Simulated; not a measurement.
# How settings change the result for h-BP hexagonal flake, H-capped, N on P sites (36 atoms), part 2 of 3

One fixed geometry of h-BP hexagonal flake, H-capped, N on P sites (36 atoms) is solved on a ladder of settings. A setting counts as converged where the r.m.s. difference of forces stays under 1 % of the r.m.s. force.

Kohn-Sham DFT, PBE, PAW (set soft_2), plane waves.

The cell: 12 B, 4 N, 8 P and 12 H. Beside vacuum, support functions can miss their usual error bounds without a warning. The main run has no spin polarisation.

So far. Step 4 (Support functions medium): Forces differ from the reference by 1.8 meV/Å r.m.s., 0.11 % of their size, well within a tolerance of 1 %; the energy by -2.0 meV/atom. It took 2 min and 14 cycles; the reference's time can't be set against it, since the two runs asked for unlike analyses. Step 5 (Norm-conserving potentials (1240 eV)): Forces differ from the reference by 5.5 meV/Å r.m.s., 0.34 % of their size; the gap by +0.0078 eV.

## Step 6: Repeat of the reference

The input is that of the reference in all keys that bear on the result, so the run is a repeat.

This step: Kohn-Sham DFT, PBE, PAW (set soft_2), plane waves.

Contents of input.yaml:

```yaml
crystal:
  lattice:
    - [22.08951, 0.0, 0.0]
    - [0.0, 21.87647, 0.0]
    - [0.0, 0.0, 10.0]
  atoms:
    [... the 36 atom lines of step 2 ...]
kpoints:
  mp_grid: { grid: [1, 1, 1] }
hamiltonian:
  xc: pbe
scf:
  occupations: { method: gaussian, width: 0.05 }
output:
  forces: true
  populations: true
  dos:
    method: { smearing: { sigma: 0.1 } }
    de: 0.1
    projected:
      site_lists:
        B: [B]
        H: [H]
        "N": ["N"]
        P: [P]
        sheet: [0, 1, 2, 3, 4, 5, 6, 7, 8, 9, 10, 11, 12, 13, 14, 15, 16, 17, 18, 19, 20, 21, 22, 23]
        hydrogen: [24, 25, 26, 27, 28, 29, 30, 31, 32, 33, 34, 35]
  eigenvalues: true
```

Launch:

```console
dft run input.yaml --threads 4 --pin off --max-ram 8192MiB --backend cpu --events-out ev --progress --plain --runs-dir out
```

Numbers of over 12 decimals in the logs are rounded to 6 here.

Log:

```text
[...]
Crystal: 36 atoms, lattice volume = 4832.405 Å³
Basis set: ecut = 420 eV, 94457 PW (Γ), exchange–correlation on 300×300×144 points (8 copies of the dense FFT grid, shifted against one another)
Bands: 90, of which v1, the nominal top of the filled ones, is band 54 counted from 1 (53 counted from 0)
Symmetry: 1 space group operations
[...]
k-points: 1
[...]
SCF iter   1: F=—  HF=-9630.836438 eV  |F-HF|=—  |Δ(HF+E_count)|=         —  Δρ=2.20e-3  dr2=3.55e-1  ethr=1.77e-3  ⟨swp⟩=10.0  Hψ=591  notcnv=0  defer=19
[...]
SCF iter  10: F=—  HF=-9630.827925 eV  |F-HF|=—  |Δ(HF+E_count)|=   3.50e-7  Δρ=1.64e-6  dr2=1.23e-7  ethr=9.26e-11  ⟨swp⟩=36.0  Hψ=1053  notcnv=0
SCF iter  11: F=-9630.827926 eV  HF=-9630.827925 eV  |F-HF|=2.74e-7  |Δ(HF+E_count)|=   3.72e-7  Δρ=7.14e-7  dr2=2.37e-8  ethr=9.26e-11  ⟨swp⟩=12.0  Hψ=399  notcnv=0
SCF 1 converged in 11 iterations: F = -9630.827926 eV  dr2 = 2.37e-8
[...]
SCF converged after 11 iterations
Free energy (F): -9630.827926 eV
[...]
Internal energy: -9630.827926 eV  (E = F + TS)
E sigma→0 (E₀):  -9630.827926 eV
Fermi energy:    -3.564268 eV
[...]
Σ components = -9630.827926   (vs F -9630.827926, Δ=0.00e0)
--- Forces (eV/Å), atoms counted from 1 ---
  atom   1  B     -0.54005944     4.21898428     0.17312861
  atom   2  N     -0.01222243    -0.40622428    -0.18128207
  atom   3  B     -0.76513303    -0.83584932     0.06466624
  atom   4  P      0.44920070    -1.15190804    -0.04535874
[...]
atom  36  H     -4.64276088    -2.70048954     0.07859455
  max |Σ_I F_I| component: 2.92e-5 eV/Å
--- Band table (eV) ---
[...]
--- Löwdin populations: 36 sites ---
  site symbol       q [e]
     0      B      3.0760
     1      N      5.3985
     2      B      3.4708
[...]
35      H      0.7875
  spilling = 0.013893 (of n_electrons = 108.000000)
```

Run time: 20 s. Hardware: 4 threads of Arm Neoverse V2, shared host; peak memory 2.7 GiB.

Forces differ from the reference by 0 meV/Å r.m.s., 0 % of their size.

## Step 7: Functional BLYP

BLYP pairs Becke exchange with LYP correlation, a common choice for molecules and liquids; it tends to underbind solids.

This step: Kohn-Sham DFT, BLYP, PAW (set soft_2), plane waves.

input.yaml, as its differences from that of step 6:

```diff
@@ -10,3 +10,3 @@
 hamiltonian:
-  xc: pbe
+  xc: blyp
 scf:
@@ -17,3 +17,3 @@
   dos:
-    method: { smearing: { sigma: 0.1 } }
+    method: { smearing: { sigma: 0.08 } }
     de: 0.1
```

Log:

```text
[...]
Crystal: 36 atoms, lattice volume = 4832.405 Å³
Basis set: ecut = 420 eV, 94457 PW (Γ), exchange–correlation on 300×300×144 points (8 copies of the dense FFT grid, shifted against one another)
Bands: 90, of which v1, the nominal top of the filled ones, is band 54 counted from 1 (53 counted from 0)
Symmetry: 1 space group operations
[...]
k-points: 1
[...]
SCF iter   1: F=—  HF=-9678.836623 eV  |F-HF|=—  |Δ(HF+E_count)|=         —  Δρ=2.32e-3  dr2=2.40e-1  ethr=1.77e-3  ⟨swp⟩=10.0  Hψ=600  notcnv=0  defer=16
[...]
SCF iter   9: F=—  HF=-9678.857903 eV  |F-HF|=—  |Δ(HF+E_count)|=   4.05e-7  Δρ=2.69e-6  dr2=3.19e-7  ethr=2.29e-9  ⟨swp⟩=2.0  Hψ=91  notcnv=0  defer=28
SCF iter  10: F=-9678.857903 eV  HF=-9678.857903 eV  |F-HF|=1.09e-7  |Δ(HF+E_count)|=   2.05e-7  Δρ=1.10e-6  dr2=6.17e-8  ethr=9.26e-11  ⟨swp⟩=37.0  Hψ=993  notcnv=0
SCF 1 converged in 10 iterations: F = -9678.857903 eV  dr2 = 6.17e-8
[...]
SCF converged after 10 iterations
Free energy (F): -9678.857903 eV
[...]
Internal energy: -9678.857903 eV  (E = F + TS)
E sigma→0 (E₀):  -9678.857903 eV
Fermi energy:    -3.351197 eV
[...]
Σ components = -9678.857903   (vs F -9678.857903, Δ=0.00e0)
--- Forces (eV/Å), atoms counted from 1 ---
  atom   1  B     -0.75030929     3.97048239     0.17768445
  atom   2  N     -0.06937301    -0.38540466    -0.17702951
  atom   3  B     -0.96818079    -0.95820387     0.06768812
  atom   4  P      0.46982386    -1.38926867    -0.03810675
[...]
atom  36  H     -4.53314900    -2.62934734     0.07757757
  max |Σ_I F_I| component: 6.68e-5 eV/Å
--- Band table (eV) ---
[...]
--- Löwdin populations: 36 sites ---
  site symbol       q [e]
     0      B      3.0603
     1      N      5.4056
     2      B      3.4557
[...]
35      H      0.8008
  spilling = 0.014262 (of n_electrons = 108.000000)
```

Wall time 19 s (4 threads); peak memory 2.7 GiB.

Forces differ from the reference by 106 meV/Å r.m.s., 6.6 % of their size; the gap by +0.025 eV.

## Step 8: Cutoff 500 eV

The basis is enlarged, to see how much basis error the reference still holds. It goes from 420 to 500 eV.

This step: Kohn-Sham DFT, PBE, PAW (set soft_2), plane waves.

input.yaml, as its differences from that of step 7:

```diff
@@ -10,3 +10,3 @@
 hamiltonian:
-  xc: blyp
+  xc: pbe
 scf:
@@ -28 +28,3 @@
   eigenvalues: true
+basis:
+  ecutwfc: "500 eV"
```

Log:

```text
[...]
Crystal: 36 atoms, lattice volume = 4832.405 Å³
Basis set: ecut = 500 eV, 122751 PW (Γ), exchange–correlation on 324×320×150 points (8 copies of the dense FFT grid, shifted against one another)
Bands: 90, of which v1, the nominal top of the filled ones, is band 54 counted from 1 (53 counted from 0)
Symmetry: 1 space group operations
[...]
k-points: 1
[...]
SCF iter   1: F=—  HF=-9630.890874 eV  |F-HF|=—  |Δ(HF+E_count)|=         —  Δρ=2.19e-3  dr2=3.52e-1  ethr=1.77e-3  ⟨swp⟩=8.0  Hψ=520  notcnv=0  defer=20
[...]
SCF iter  10: F=—  HF=-9630.884005 eV  |F-HF|=—  |Δ(HF+E_count)|=   3.28e-7  Δρ=1.69e-6  dr2=1.33e-7  ethr=5.27e-10  ⟨swp⟩=2.0  Hψ=115  notcnv=0  defer=28
SCF iter  11: F=-9630.884005 eV  HF=-9630.884005 eV  |F-HF|=2.73e-7  |Δ(HF+E_count)|=   3.51e-7  Δρ=7.18e-7  dr2=2.29e-8  ethr=9.26e-11  ⟨swp⟩=31.0  Hψ=1018  notcnv=0
SCF 1 converged in 11 iterations: F = -9630.884005 eV  dr2 = 2.29e-8
[...]
SCF converged after 11 iterations
Free energy (F): -9630.884005 eV
[...]
Internal energy: -9630.884005 eV  (E = F + TS)
E sigma→0 (E₀):  -9630.884005 eV
Fermi energy:    -3.564566 eV
[...]
Σ components = -9630.884005   (vs F -9630.884005, Δ=0.00e0)
--- Forces (eV/Å), atoms counted from 1 ---
  atom   1  B     -0.54146234     4.21935632     0.17325007
  atom   2  N     -0.01054550    -0.40791390    -0.18142026
  atom   3  B     -0.76686663    -0.83691984     0.06472499
  atom   4  P      0.44918980    -1.15330669    -0.04538626
[...]
atom  36  H     -4.64170120    -2.69999227     0.07855866
  max |Σ_I F_I| component: 3.07e-5 eV/Å
--- Band table (eV) ---
[...]
--- Löwdin populations: 36 sites ---
  site symbol       q [e]
     0      B      3.0761
     1      N      5.3981
     2      B      3.4706
[...]
35      H      0.7877
  spilling = 0.013893 (of n_electrons = 108.000000)
```

Elapsed: 24 s, on 4 threads; peak memory 3.3 GiB.

Forces differ from the reference by 1.2 meV/Å r.m.s., 0.072 % of their size, well within a tolerance of 1 %; the energy by -1.6 meV/atom.

## Step 9: Changed: scf.algorithm = "density_mixing"

Changed here: scf.algorithm = "density_mixing".

input.yaml, as its differences from that of step 8:

```diff
@@ -13,2 +13,3 @@
   occupations: { method: gaussian, width: 0.05 }
+  algorithm: density_mixing
 output:
@@ -17,3 +18,3 @@
   dos:
-    method: { smearing: { sigma: 0.08 } }
+    method: { smearing: { sigma: 0.1 } }
     de: 0.1
@@ -28,3 +29 @@
   eigenvalues: true
-basis:
-  ecutwfc: "500 eV"
```

Log:

```text
[...]
Crystal: 36 atoms, lattice volume = 4832.405 Å³
Basis set: ecut = 420 eV, 94457 PW (Γ), exchange–correlation on 300×300×144 points (8 copies of the dense FFT grid, shifted against one another)
Bands: 90, of which v1, the nominal top of the filled ones, is band 54 counted from 1 (53 counted from 0)
Symmetry: 1 space group operations
[...]
k-points: 1
[...]
SCF iter   1: F=—  HF=-9630.836438 eV  |F-HF|=—  |Δ(HF+E_count)|=         —  Δρ=2.20e-3  dr2=3.55e-1  ethr=1.77e-3  ⟨swp⟩=10.0  Hψ=591  notcnv=0  defer=19
[...]
SCF iter  10: F=—  HF=-9630.827925 eV  |F-HF|=—  |Δ(HF+E_count)|=   3.50e-7  Δρ=1.64e-6  dr2=1.23e-7  ethr=9.26e-11  ⟨swp⟩=36.0  Hψ=1053  notcnv=0
SCF iter  11: F=-9630.827926 eV  HF=-9630.827925 eV  |F-HF|=2.74e-7  |Δ(HF+E_count)|=   3.72e-7  Δρ=7.14e-7  dr2=2.37e-8  ethr=9.26e-11  ⟨swp⟩=12.0  Hψ=399  notcnv=0
SCF 1 converged in 11 iterations: F = -9630.827926 eV  dr2 = 2.37e-8
[...]
SCF converged after 11 iterations
Free energy (F): -9630.827926 eV
[...]
Internal energy: -9630.827926 eV  (E = F + TS)
E sigma→0 (E₀):  -9630.827926 eV
Fermi energy:    -3.564268 eV
[...]
Σ components = -9630.827926   (vs F -9630.827926, Δ=0.00e0)
--- Forces (eV/Å), atoms counted from 1 ---
  atom   1  B     -0.54005944     4.21898428     0.17312861
  atom   2  N     -0.01222243    -0.40622428    -0.18128207
  atom   3  B     -0.76513303    -0.83584932     0.06466624
  atom   4  P      0.44920070    -1.15190804    -0.04535874
[...]
atom  36  H     -4.64276088    -2.70048954     0.07859455
  max |Σ_I F_I| component: 2.92e-5 eV/Å
--- Band table (eV) ---
[...]
--- Löwdin populations: 36 sites ---
  site symbol       q [e]
     0      B      3.0760
     1      N      5.3985
     2      B      3.4708
[...]
35      H      0.7875
  spilling = 0.013893 (of n_electrons = 108.000000)
```

Wall time 20 s (4 threads); peak memory 2.7 GiB.

Forces differ from the reference by 0 meV/Å r.m.s., 0 % of their size. The change had no effect here: energy, forces and cycles are those of the reference.

## Step 10: The ladder side by side

Each row is set against the plane-wave reference (Kohn-Sham DFT, PBE, PAW (set soft_2), plane waves; r.m.s. force component 1.60 eV/Å). Energies are set beside the reference only for runs with its functional, potentials and electron count. Times are for 4 threads of Arm Neoverse V2, shared host. The reference's time includes grids, which some other runs skip.

| run | Δ force, r.m.s. (meV/Å) | share of r.m.s. force (%) | Δ energy (meV/atom) | Δ gap (eV) | cycles | time | host memory (GiB) |
| --- | --- | --- | --- | --- | --- | --- | --- |
| reference | - | - | - | - | 11 | 22 s | 2.7 |
| cutoff 600 eV | 1.40 | 0.0877 | -1.73 | 1.0e-4 | 11 | 30 s | 4.2 |
| support functions medium | 1.80 | 0.113 | -1.98 | 1.0e-4 | 14 | 2 min | 5.4 |
| norm-conserving potentials (1240 eV) | 5.5 | 0.344 | - | 0.0078 | 13 | 2.2 min | 7.3 |
| repeat of the reference | 0 | 0 | 0 | 0 | 11 | 20 s | 2.7 |
| functional BLYP | 106 | 6.62 | - | 0.025 | 10 | 19 s | 2.7 |
| cutoff 500 eV | 1.16 | 0.0724 | -1.56 | 1.0e-4 | 11 | 24 s | 3.3 |
| scf.algorithm = "density_mixing" | 0 | 0 | 0 | 0 | 11 | 20 s | 2.7 |

## Step 11: The reference in detail

The comparisons rest on this run, so its electronic structure is set out here.

Neighbours are counted within 1.49 Å (B-H), 2.27 Å (B-P), 2.25 Å (B-N), 1.78 Å (H-P).

Length of the force by element and coordination:

| element | coordination | atoms | mean length of the force (eV/Å) | spread | least | most |
| --- | --- | --- | --- | --- | --- | --- |
| B | all | 12 | 3.37 | 1.83 | 0.570 | 6.07 |
| H | all | 12 | 1.95 | 2.02 | 0.295 | 5.40 |
| H | 0 | 3 | 5.39 | 0.0124 | 5.37 | 5.40 |
| H | 1 | 9 | 0.799 | 0.421 | 0.295 | 1.51 |
| N | all | 4 | 0.488 | 0.0556 | 0.445 | 0.583 |
| N | 2 | 3 | 0.499 | 0.0603 | 0.445 | 0.583 |
| N | 3 | 1 | 0.455 | 0 | 0.455 | 0.455 |
| P | all | 8 | 0.725 | 0.380 | 0.235 | 1.28 |

Löwdin charges by element and coordination (they lack the spilled electrons, 0.042 e an atom on average):

| element | coordination | atoms | mean charge (e) | spread | least | most |
| --- | --- | --- | --- | --- | --- | --- |
| B | all | 12 | -0.239 | 0.223 | -0.559 | 0.235 |
| H | all | 12 | 0.117 | 0.0601 | 0.0554 | 0.220 |
| H | 0 | 3 | 0.217 | 0.0034 | 0.212 | 0.220 |
| H | 1 | 9 | 0.0839 | 0.019 | 0.0554 | 0.114 |
| N | all | 4 | -0.388 | 0.034 | -0.425 | -0.332 |
| N | 2 | 3 | -0.406 | 0.0133 | -0.425 | -0.395 |
| N | 3 | 1 | -0.332 | 0 | -0.332 | -0.332 |
| P | all | 8 | 0.564 | 0.0706 | 0.446 | 0.644 |

By region:

| region | atoms | mean length of the force (eV/Å) |
| --- | --- | --- |
| sheet | 24 | 2.01 |
| hydrogen | 12 | 1.95 |

States in the cell by windows of 1 eV, zero at the Fermi level; the larger projections on atomic orbitals stand beside the total:

| from (eV) | to (eV) | total | sheet | B p | P p | N p | H s | hydrogen |
| --- | --- | --- | --- | --- | --- | --- | --- | --- |
| -15 | -14 | 6.0 | 5.6 | 0.5 | 0.1 | 0.0 | 0.3 | 0.3 |
| -14 | -13 | 5.5 | 5.2 | 0.8 | 0.2 | 0.0 | 0.2 | 0.2 |
| -13 | -12 | 6.8 | 6.2 | 1.4 | 0.2 | 0.0 | 0.4 | 0.4 |
| -12 | -11 | 5.8 | 5.4 | 1.6 | 0.2 | 0.0 | 0.3 | 0.3 |
| -11 | -9 | 0.0 | 0.0 | 0.0 | 0.0 | 0.0 | 0.0 | 0.0 |
| -9 | -8 | 9.6 | 8.5 | 0.7 | 3.8 | 0.4 | 1.0 | 1.0 |
| -8 | -7 | 8.3 | 6.3 | 1.0 | 2.1 | 0.7 | 1.9 | 1.9 |
| -7 | -6 | 5.3 | 4.0 | 1.3 | 1.6 | 0.3 | 1.1 | 1.1 |
| -6 | -5 | 11.4 | 9.0 | 3.5 | 2.4 | 2.3 | 2.2 | 2.2 |
| -5 | -4 | 13.2 | 11.5 | 5.1 | 3.8 | 2.3 | 1.5 | 1.5 |
| -4 | -3 | 15.5 | 13.9 | 6.1 | 4.3 | 3.4 | 1.4 | 1.4 |
| -3 | -2 | 8.6 | 8.2 | 3.3 | 3.4 | 1.5 | 0.3 | 0.3 |
| -2 | -1 | 11.9 | 11.8 | 2.6 | 4.6 | 4.6 | 0.0 | 0.0 |
| -1 | 0 | 0.1 | 0.1 | 0.0 | 0.1 | 0.1 | 0.0 | 0.0 |
| 0 | 1 | 1.2 | 1.1 | 1.0 | 0.1 | 0.1 | 0.0 | 0.0 |
| 1 | 2 | 14.8 | 11.8 | 7.8 | 1.4 | 1.0 | 2.0 | 2.0 |
| 2 | 3 | 14.2 | 10.4 | 5.2 | 2.1 | 1.1 | 2.0 | 2.0 |
| 3 | 4 | 14.0 | 6.8 | 2.7 | 1.6 | 0.7 | 0.6 | 0.6 |

The curve was stored every 0.100 eV, coarse against its broadening of 0.08 eV, so these counts are rough.

The levels nearest the highest filled one (over half full), pooled over k-points and spins:

| level less the highest filled one (eV) | occupation |
| --- | --- |
| -0.737 | 2 |
| -0.612 | 2 |
| -0.578 | 2 |
| -0.502 | 2 |
| -0.0834 | 2 |
| 0 | 2 |
| 2.10 | 0 |
| 2.14 | 0 |
| 2.46 | 0 |
| 2.62 | 0 |
| 2.66 | 0 |
| 2.68 | 0 |

Valence density in the ab plane at fractional z = 0.497, with atoms of B and N and P and H within 0.2 Å of it. It is the smooth field of the valence electrons, not physical close to the nuclei.

Ten steps, logarithmic in the rise over the least value, from '0' (0.0 e/Å³) to '9' (2.8 e/Å³), each cell a mean:
```
00000000000000000000000000000000000000000000
00000000000000000000000000000000000000000000
00000000000000000000000000000000000000000000
00000000000000000000000000000000000000000000
00000000000000000000000023321000023331000000
00000000000000000011111357874211357864210010
00000000000000012576555667776555667665555565
00000000000000012567755776667755776567999865
00000000000000001235677653345677653235788642
00000000000135654455666665556767665556666665
00000000000135679997656776567666776577666776
00000000000012368875323467765433467765433567
00000000000023566666555567676555567665444566
00000000000136877667755776677756776667899866
00000000000012332235677654345677643235788642
00000000000000001246777765556676654445666653
00000000000000002478766776567766679997667886
00000000000000000123323466765433468875322332
00000000000000000000001246763200246753100000
00000000000000000000000012211000011110000000
00000000000000000000000000000000000000000000
00000000000000000000000000000000000000000000
00000000000000000000000000000000000000000000
00000000000000000000000000000000000000000000
```
Columns run along a (16.0 Å, from fractional 0.00 to 0.72 of the cell), rows up along b (21.9 Å). Atoms in or near the plane, at fractional coordinates: B at (0.28, 0.46), N at (0.28, 0.55), B at (0.36, 0.34), P at (0.43, 0.29), B at (0.43, 0.46), P at (0.36, 0.42), B at (0.35, 0.59), P at (0.43, 0.55), B at (0.43, 0.72), P at (0.36, 0.68), B at (0.50, 0.34), N at (0.57, 0.29), B at (0.57, 0.46), P at (0.50, 0.42) and more.

Electrostatic potential energy in the ab plane at fractional z = 0.497, with atoms of B and N and P and H within 0.2 Å of it. With pseudopotentials it is smooth inside the atoms' cores, unlike the true potential.

Ten even steps from '0' (-59 eV) to '9' (1 eV), each cell a mean:
```
99999999999999999999999999999999999999999999
99999999999999999999999999999999999999999999
99999999999999999999999999999999999999999999
99999999999999999999999999999999999999999999
99999999999999999999999999999999999999999999
99999999999999999999973799999973799999999999
99999999999998578778720378888720289999758999
99999999999998763002676773002776784116779999
99999999999999986446899986446899997668999999
99999999976899986114888885115888884126888886
99999999976731378667500157667400167567400156
99999999999975689999743479998743589998643579
99999999999831278888731378888731389999721489
99999999984665673002665662004765685226865754
99999999999999986335899985336899997558999999
99999999999999996215888885226899985226899999
99999999999999647556510156557742387556479999
99999999999999999999743479999864699999999999
99999999999999999999973799999963799999999999
99999999999999999999999999999999999999999999
99999999999999999999999999999999999999999999
99999999999999999999999999999999999999999999
99999999999999999999999999999999999999999999
99999999999999999999999999999999999999999999
```
Columns run along a (16.0 Å, from fractional 0.07 to 0.79 of the cell; values clipped at the 3rd and 97th percentile), rows up along b (21.9 Å). Atoms in or near the plane, at fractional coordinates: B at (0.28, 0.46), N at (0.28, 0.55), B at (0.36, 0.34), P at (0.43, 0.29), B at (0.43, 0.46), P at (0.36, 0.42), B at (0.35, 0.59), P at (0.43, 0.55), B at (0.43, 0.72), P at (0.36, 0.68), B at (0.50, 0.34), N at (0.57, 0.29), B at (0.57, 0.46), P at (0.50, 0.42) and more.

Mean Löwdin charges: B -0.24, H +0.12, N -0.39, P +0.56 e (they miss 1.4 % of the electrons, so they add up to more than the cell's charge).

(Continued in part 3 of 3.)

[Logs are printed without paths, hosts, clocks, repeated set-up lines and the standing remarks that a program may print on its own settings, such as how far it seeks lower states.]

[Hosts, paths, dates, database ids (printed as entryN), source tags and the programs' standing remarks are cut or masked in the printed files.]
